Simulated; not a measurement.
# WTe2/WTe2 (bilayer of trigonal-prismatic sheets, stacked parallel): band edges against the vacuum level

How far do hybrids and GW move each band edge of WTe2/WTe2 (bilayer of trigonal-prismatic sheets, stacked parallel) on an absolute scale?

Main program and level: unnamed code; density functionals and G0W0, plane waves, PAW, Coulomb interaction cut off across the vacuum.

### 1. The structure

The cell holds 6 atoms: 2 W and 4 Te. Cell: a = 3.509 Å, b = 3.509 Å, c = 44.300 Å, α = 90.0°, β = 90.0°, γ = 120.0°. Regions: layer 1 (WTe2), 3 atoms (1 W and 2 Te); layer 2 (WTe2), 3 atoms (1 W and 2 Te). Vacuum lies along c.

The structure was relaxed with PBE-D3(BJ). In the band run's own cell and settings the largest force is 0.16 eV/Å. The runs that relaxed it are not among those shown. Spin-orbit coupling is left out unless a step names it. The Coulomb interaction is cut off across the vacuum.

### 2. PBE, 6×6×1 mesh

Levels along a band path, at the cheap level, show where the edges lie and whether the meshes to come will hold them.

This step: DFT, PBE, plane waves, PAW; PAW set soft_1.

Contents of input.yaml:

```yaml
crystal:
  lattice:
    - [3.5092395537, 0.0, 0.0]
    - [-1.7546197768, 3.0390906015, 0.0]
    - [0.0, 0.0, 44.3]
  atoms:
    - { symbol: W, position: [0.3333333333, 0.6666666667, 0.4221862876] }
    - { symbol: Te, position: [0.6666666667, 0.3333333333, 0.4633510253] }
    - { symbol: Te, position: [0.6666666667, 0.3333333333, 0.3810605692] }
    - { symbol: W, position: [0.0, 0.0, 0.5777675803] }
    - { symbol: Te, position: [0.3333333333, 0.6666666667, 0.6189394308] }
    - { symbol: Te, position: [0.3333333333, 0.6666666667, 0.536686501] }
  periodic: [true, true, false]
kpoints:
  mp_grid: { grid: [6, 6, 1] }
  band_path:
    path:
      - [0, 0, 0]
      - [0.5, 0, 0]
      - [0.3333333333333, 0.3333333333333, 0]
      - [0, 0, 0]
    npoints: 10
hamiltonian:
  xc: pbe
  pseudopotentials: { kind: paw, paw: { folder: soft_1 } }
scf:
  occupations: { method: fermi_dirac, width: 0.02 }
  n_extra_bands: 6
output:
  eigenvalues: true
  forces: true
  stress: true
  write_density: true
  write_potential: true
  elf: true
  volumetric_format: npy
```

On the command line:

```bash
dft run input.yaml --threads 8 --pin off --max-ram 17510MiB --backend cpu --events-out ev --progress --plain --runs-dir out
```

Numbers of over 12 decimals in the logs are rounded to 6 here.

What it wrote:

```text
scf.n_extra_bands = 6 over 46 filled bands (N_el = 92.0): the run solves 52 bands
Engine: dft, x86_64-unknown-linux-gnu
Pseudopotentials: kind: paw
Pseudopotential: W, paw, valence charge 14, recommended cutoff 420 eV (normal), soft_1/W.paw
Pseudopotential: Te, paw, valence charge 16, recommended cutoff 420 eV (normal), soft_1/Te.paw
Functional definition: PBE
  parameter kappa = 0.804
  parameter beta = 0.066725
  exchange = pbe_x(kappa = kappa, mu = beta*pi^2/3)
  correlation = pbe_c(beta = beta)
Crystal: 6 atoms, lattice volume = 472.455 Å³
Basis set: ecut = 420 eV, 9179 PW (Γ), exchange–correlation on 48×48×600 points (8 copies of the dense FFT grid, shifted against one another)
Bands: 52, of which v1, the nominal top of the filled ones, is band 46 counted from 1 (45 counted from 0)
Symmetry: 6 space group operations
Space group: P3m1 (ITA 156), of the structure as read, at distance tolerance 7.8e-5 Å
k-points: 7 of 36 (time reversal used)
Non-local potential: W, projectors of the file, l = 0: 3, l = 1: 2, l = 2: 2, l = 3: 1
Non-local potential: Te, projectors of the file, l = 0: 2, l = 1: 2, l = 2: 2, l = 3: 1
PAW form: soft (Blöchl's): semilocal exchange-correlation on the pseudo side does not see the compensation charge
PAW one-centre angular grid: W, 590 points (default); XC on 64 Gauss nodes
PAW one-centre angular grid: Te, 590 points (default); XC on 64 Gauss nodes
Initial density: superposition of atomic densities (neutral atoms: chi_scale 0, normalization atom)
Initial wavefunctions: pseudopotential atomic-orbital guess
Functional: x = pbe(κ = 0.804, μ = 0.219515), c = pbe(β = 0.066725)
SCF iter   1: F=—  HF=-48693.133921 eV  |F-HF|=—  |Δ(HF+E_count)|=         —  Δρ=1.67e-2  dr2=4.71e0  ethr=3.10e-3  ⟨swp⟩=14.1  Hψ=2242  notcnv=0
preconditioner: auto → Resta (q_TF=auto, 2.077 Å⁻¹)  ε∞=3.3  [insulator: Δε(μ)=0.796 eV  Ē_g=6.806 eV  σ=0.020 eV  W_gap=1.00  n_scr=46 (ndim 8)  ℏωp=10.3 eV  f_vac=0.670  D(μ)=0.00/eV (n_scr^D=0)  ε∞_Penn≈3.3  vacuum switching on, ρ_ref=3.4e-3 e/Å³]
SCF iter   2: F=—  HF=-48692.571653 eV  |F-HF|=—  |Δ(HF+E_count)|=   5.62e-1  Δρ=1.31e-2  dr2=1.46e0  ethr=3.10e-3  ⟨swp⟩=4.0  Hψ=700  notcnv=0  defer=9
SCF iter   3: F=—  HF=-48692.387626 eV  |F-HF|=—  |Δ(HF+E_count)|=   1.84e-1  Δρ=5.59e-3  dr2=3.33e-1  ethr=1.59e-3  ⟨swp⟩=3.6  Hψ=616  notcnv=0  defer=9
SCF iter   4: F=—  HF=-48692.348184 eV  |F-HF|=—  |Δ(HF+E_count)|=   3.94e-2  Δρ=2.52e-3  dr2=5.87e-2  ethr=3.62e-4  ⟨swp⟩=2.4  Hψ=582  notcnv=0  defer=11
SCF iter   5: F=—  HF=-48692.343954 eV  |F-HF|=—  |Δ(HF+E_count)|=   4.23e-3  Δρ=8.57e-4  dr2=2.96e-2  ethr=6.38e-5  ⟨swp⟩=4.1  Hψ=660  notcnv=0  defer=11
SCF iter   6: F=—  HF=-48692.342123 eV  |F-HF|=—  |Δ(HF+E_count)|=   1.83e-3  Δρ=3.57e-4  dr2=4.98e-4  ethr=3.21e-5  ⟨swp⟩=3.3  Hψ=557  notcnv=0  defer=11
SCF iter   7: F=—  HF=-48692.342366 eV  |F-HF|=—  |Δ(HF+E_count)|=   2.43e-4  Δρ=1.14e-4  dr2=5.59e-4  ethr=5.41e-7  ⟨swp⟩=4.1  Hψ=930  notcnv=0  defer=11
SCF iter   8: F=—  HF=-48692.342340 eV  |F-HF|=—  |Δ(HF+E_count)|=   2.51e-5  Δρ=6.79e-5  dr2=2.06e-4  ethr=5.41e-7  ⟨swp⟩=3.0  Hψ=498  notcnv=0  defer=11
SCF iter   9: F=—  HF=-48692.342324 eV  |F-HF|=—  |Δ(HF+E_count)|=   1.59e-5  Δρ=2.80e-5  dr2=1.48e-5  ethr=2.24e-7  ⟨swp⟩=3.0  Hψ=550  notcnv=0  defer=11
SCF iter  10: F=—  HF=-48692.342281 eV  |F-HF|=—  |Δ(HF+E_count)|=   4.38e-5  Δρ=2.05e-5  dr2=1.02e-5  ethr=1.60e-8  ⟨swp⟩=3.9  Hψ=703  notcnv=0  defer=11
SCF iter  11: F=—  HF=-48692.342280 eV  |F-HF|=—  |Δ(HF+E_count)|=   3.31e-7  Δρ=1.15e-5  dr2=2.20e-6  ethr=1.11e-8  ⟨swp⟩=2.9  Hψ=563  notcnv=0  defer=11
SCF iter  12: F=—  HF=-48692.342280 eV  |F-HF|=—  |Δ(HF+E_count)|=   1.21e-7  Δρ=3.26e-6  dr2=1.36e-7  ethr=2.39e-9  ⟨swp⟩=3.3  Hψ=620  notcnv=0  defer=11
SCF iter  13: F=-48692.342280 eV  HF=-48692.342280 eV  |F-HF|=5.84e-8  |Δ(HF+E_count)|=   2.33e-8  Δρ=1.95e-6  dr2=7.02e-8  ethr=1.09e-10  ⟨swp⟩=28.1  Hψ=3885  notcnv=0
SCF 1 converged in 13 iterations: F = -48692.342280 eV  dr2 = 7.02e-8
[...]
NSCF: frozen V_eff on 31 k-points
SCF converged after 13 iterations
Free energy (F): -48692.342280 eV
Harris-Foulkes:  -48692.342280 eV  (|F-HF|=5.84e-8)
Internal energy: -48692.342280 eV  (E = F + TS)
E sigma→0 (E₀):  -48692.342280 eV
Fermi energy:    -4.046577 eV
--- Per-component energies (eV) ---
  E_band       = -2811.664074
  E_kinetic    = 1536.837565
  E_local      = -488811.058989  (includes V_loc(G=0)·N_el)
  E_nonlocal   = 216.547244
  E_hartree    = 243515.669111
  E_xc         = -1025.139715
  E_vxc        = -870.679211  (∫ρ·V_xc dr)
  E_paw        = -35844.364922  (= ΣΔE_a)
  E_vpaw       = -1914.567422  (= ΣTr[D̂ρ^β])
  E_aug_tail   = 0.000644  (compensation charges beyond the density's cutoff)
  E_ewald      = 231719.166782
  E_smearing   = -0.000000  (= −TS)
  E_closure    = -0.000000  (closes the sum)
  Σ components = -48692.342280   (vs F -48692.342280, Δ=0.00e0)
--- Forces (eV/Å), atoms counted from 1 ---
  atom   1  W      0.00000000    -0.00000000    -0.06972695
  atom   2  Te    -0.00000000     0.00000000    -0.01213919
  atom   3  Te    -0.00000000     0.00000000    -0.15590744
  atom   4  W      0.00000000    -0.00000000     0.06697634
  atom   5  Te     0.00000000     0.00000000     0.15810155
  atom   6  Te     0.00000000     0.00000000     0.01270864
  max |Σ_I F_I| component: 1.30e-5 eV/Å
--- 2D stress c σ (N/m, compression-positive) ---
        4.266742       0.000000       0.000000
        0.000000       4.266742       0.000000
        0.000000       0.000000       0.000000
  P = ½ c Tr σ = 4.2667 N/m
--- Band table (eV; the first three rows and the last of 7) ---
  k-point 0: bands = [... 42 lower, -5.4621, -5.4621, -5.4344, -4.6080, -1.5843 (-1.5843°), -1.5843 (-1.5843°), -1.4354, -1.4354, ... 2 higher]
  k-point 1: bands = [... 42 lower, -5.8926, -5.5835, -5.4308, -4.9814, -2.7124, -2.4852, -2.2836, -2.0681, ... 2 higher]
  k-point 2: bands = [... 42 lower, -5.9078, -5.7536, -5.4751, -5.3491, -3.1700, -2.8245, -2.7647, -2.6090, ... 2 higher]
  k-point 6: bands = [... 42 lower, -6.7134, -6.5798, -4.7013, -4.5975, -3.4910, -3.4208, -2.7852, -2.6626, ... 2 higher]
  ° read free of the cell's end (the report's vacuum.weakly_bound_levels)
```

Run time: 9 s. Hardware: 8 threads of Intel Xeon at 2.80GHz (Skylake/Cascade Lake), shared host; peak memory 1.6 GiB.

The column dr2 measures how far the density is from self-consistency, as an energy; F and HF (Harris–Foulkes) agree once it is small.

Numbers from this step:

```
filled bands                    : 46
gap                             : 1.044 eV
valence top at                  : K
conduction bottom at            : k = (0.200, 0.200, 0.000)
least direct gap                : 1.106 eV
cell height                     : 44.3 Å
thickness between outer atoms   : 10.54 Å
ionisation potential (top face) : 4.638 eV
electron affinity (top face)    : 3.594 eV
```

The gap is indirect, with the least direct gap 0.06 eV higher.

The planar mean of the electrostatic potential energy oscillates, so the rows of the table below give means over windows of 1 Å about each position, cut where the curve ends. Its maxima inside the range that stand out by 2 % of the span (Å: eV): -5.3: -11.2, -4.3: -9.86, -2.5: -9.87, -1.6: -11.2, 0.0: -1.36, 1.6: -11.1, 2.5: -9.85, 4.3: -9.75, 5.3: -11.1. Its minima: -5.6: -11.9, -4.9: -12.4, -3.4: -16.1, -2.1: -12.5, -1.2: -11.8, 1.2: -11.8, 2.1: -12.5, 3.4: -16.0, 4.9: -12.4, 5.6: -11.8.

Planar mean of the electrostatic potential energy against height above the sheet's middle; means over each step:

```
height above the sheet's middle (Å)  planar mean of the electrostatic potential energy (eV)
                                -12                                                 -0.0403
                                -11                                                 -0.0403
                                -10                                                 -0.0405
                                 -9                                                 -0.0434
                                 -8                                                 -0.0869
                                 -7                                                  -0.774
                                 -6                                                   -7.96
                                 -5                                                   -11.7
                                 -4                                                   -12.7
                                 -3                                                   -13.3
                                 -2                                                   -11.6
                                 -1                                                   -8.94
                                  0                                                   -1.95
                                  1                                                   -8.87
                                  2                                                   -11.5
                                  3                                                   -13.3
                                  4                                                   -12.6
                                  5                                                   -11.6
                                  6                                                   -7.88
                                  7                                                  -0.692
                                  8                                                -0.00618
                                  9                                                  0.0372
                                 10                                                  0.0401
                                 11                                                  0.0403
                                 12                                                  0.0403
```

### 3. HSE06, 6×6×1 mesh

The screened hybrid is the usual rung above semilocal functionals: a quarter of exact exchange, cut off beyond a few ångström.

This step: DFT, HSE06, plane waves, PAW; PAW set soft_1.

Changes to input.yaml since step 2:

```diff
@@ -17,12 +17,12 @@
     path:
-      - [0, 0, 0]
-      - [0.5, 0, 0]
-      - [0.3333333333333, 0.3333333333333, 0]
-      - [0, 0, 0]
-    npoints: 10
+      - [0.0, 0.0, 0.0]
+      - [0.5, 0.0, 0.0]
+      - [0.3333333333, 0.3333333333, 0.0]
+      - [0.2, 0.2, 0.0]
+    npoints: 1
 hamiltonian:
-  xc: pbe
+  xc: hse06
   pseudopotentials: { kind: paw, paw: { folder: soft_1 } }
 scf:
-  occupations: { method: fermi_dirac, width: 0.02 }
+  occupations: { method: fixed }
   n_extra_bands: 6
@@ -30,7 +30 @@
   eigenvalues: true
-  forces: true
-  stress: true
-  write_density: true
-  write_potential: true
-  elf: true
-  volumetric_format: npy
```

What it wrote:

```text
[...]
davidson cushion auto → on  (no smearing: the cushion is to keep the highest requested band from converging to the state above it; pin scf.eigensolver.cushion to override)
Crystal: 6 atoms, lattice volume = 472.455 Å³
Basis set: ecut = 420 eV, 9179 PW (Γ)
Bands: 52, of which v1, the nominal top of the filled ones, is band 46 counted from 1 (45 counted from 0)
Symmetry: 6 space group operations
[...]
k-points: 7 of 36 (time reversal used)
[...]
iter 1 solved again at ethr=4.01e-3 eV; its pass at ethr=1.00e-1 eV (dr2=3.69e0 eV) is discarded
[...]
SCF iter  11: F=-48692.343396 eV  HF=-48692.343398 eV  |F-HF|=1.58e-6  |Δ(HF+E_count)|=   2.15e-5  Δρ=4.28e-5  dr2=4.32e-6  ethr=1.39e-7  ⟨swp⟩=3.3  Hψ=908  notcnv=0
SCF 1 stopped early in 11 iterations: F = -48692.343396 eV  dr2 = 4.32e-6
[...]
NSCF: frozen V_eff on 4 k-points
hybrid SCF converged: 2 outer / 13 inner (+11 warm-up), last move |dexx| = 2.34e-6 eV, tail = 1.01e-7 eV
Stability not checked: this state was not tested for a lower state beside it, because the functional holds exact exchange (a hybrid, or Hartree-Fock), whose exchange loop this test does not read (fock_operator; see scf.lower_state_search)
Free energy (F): -48711.916781 eV
Frozen-core exchange: fock
[...]
Internal energy: -48711.916781 eV  (E = F + TS)
E sigma→0 (E₀):  -48711.916781 eV
Fermi energy:    -4.894661 eV
[...]
--- Band table (eV; the first three rows and the last of 7) ---
  k-point 0: bands = [... 42 lower, -5.9178, -5.9178, -5.8498, -4.9326, -1.3302, -1.3302, -1.1646, -1.1646, ... 2 higher]
  k-point 1: bands = [... 42 lower, -6.4204, -6.0790, -5.8665, -5.3652, -2.5199, -2.2756, -2.0443, -1.8254, ... 2 higher]
  k-point 2: bands = [... 42 lower, -6.4030, -6.2376, -5.9685, -5.8310, -3.0080, -2.6320, -2.5889, -2.4200, ... 2 higher]
  k-point 6: bands = [... 42 lower, -7.3595, -7.2164, -5.0090, -4.8947, -3.3659, -3.2951, -2.6043, -2.4604, ... 2 higher]
  the weakly bound empty levels are not read free of the cell's end (exact_exchange)
```

Elapsed: 2 min, on 8 threads; peak memory 8.2 GiB.

Numbers from this step:

```
gap                             : 1.441 eV
valence top at                  : K
conduction bottom at            : k = (0.200, 0.200, 0.000)
least direct gap                : 1.529 eV
cell height                     : 44.3 Å
thickness between outer atoms   : 10.54 Å
ionisation potential (top face) : 4.937 eV
electron affinity (top face)    : 3.497 eV
exact-exchange fraction         : 0.25
```

The gap stands +0.40 eV against PBE.

[end of part 1 of 2]

[Paths, hosts, dates, memory and timing lines, banners, echoed tables and standing remarks are left out of the program output.]

[Logs are printed without paths, hosts, clocks, repeated set-up lines and the standing remarks that a program may print on its own settings, such as how far it seeks lower states.]

[Runs of the session that timed out or met a known fault of the program may be left out.]

[Cells called generated may have been cut or substituted from an entry of the Crystallography Open Database or the Materials Project.]

[Hosts, paths, dates, database ids (printed as entryN), source tags and the programs' standing remarks are cut or masked in the printed files.]
